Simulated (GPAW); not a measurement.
Entries from a set of simulations; values are calculated unless marked as measured.

```json
{"subject": "A Sn chain with one Li atom in line: relaxation, then transmission at several levels", "lattice_ang": [[9.0, 0.0, 0.0], [0.0, 9.0, 0.0], [0.0, 0.0, 35.7736]], "atoms": [["Sn", 0.5, 0.5, 0.0384], ["Sn", 0.5, 0.5, 0.1153], ["Sn", 0.5, 0.5, 0.1922], ["Sn", 0.5, 0.5, 0.2691], ["Sn", 0.5, 0.5, 0.3459], ["Sn", 0.5, 0.5, 0.4198], ["Li", 0.5, 0.5, 0.5], ["Sn", 0.5, 0.5, 0.5802], ["Sn", 0.5, 0.5, 0.6541], ["Sn", 0.5, 0.5, 0.7309], ["Sn", 0.5, 0.5, 0.8078], ["Sn", 0.5, 0.5, 0.8847], ["Sn", 0.5, 0.5, 0.9616]], "method": "GPAW LCAO, PAW setups; Landauer transmission from Green's functions with principal layers (ASE), zero bias (and 2 further levels or steps)", "program": "GPAW 26.7.0", "settings_of_one_run": "DZP basis, PBE, grid spacing 0.2 Å, smearing width 0.1 eV, energies (-2, 2, 0.025) eV, broadening 0.0001 eV, 1×1×2 SCF mesh, 14 k-points along the leads, period 8.25 Å, temperature 300 K, bias (0.1, 0.2, 0.5, 1, 1.5, 2) V", "cost": "7 runs, 12 min in all on 1 thread of Arm Neoverse V1, shared host (the runs of this entry)", "notes": "The leads kept an estimated spacing and the cell its length, so the junction may be under some tension or compression. The geometry comes from the orbital basis, which tends to overbind, and kept the symmetry of the start, so a structure of lower symmetry may lie lower. The run had no spin polarisation, so a magnetic state, which chains and small molecules with open shells often have, wasn’t tested. Spin-orbit coupling is left out, which matters for the heavy atoms here. The currents use the zero-bias T(E) throughout, which holds only while the bias is small against the distance to the nearest feature.", "results": {"conductance": "0.135 G₀", "transmission_at_the_fermi_level_mean_of_the_spins": "0.136", "thermopower": "-2.65 μV/K"}}
```

[Logs are printed without paths, hosts, clocks, repeated set-up lines and the standing remarks that a program may print on its own settings, such as how far it seeks lower states.]

[Hosts, paths, dates, database ids (printed as entryN), source tags and the programs' standing remarks are cut or masked in the printed files.]
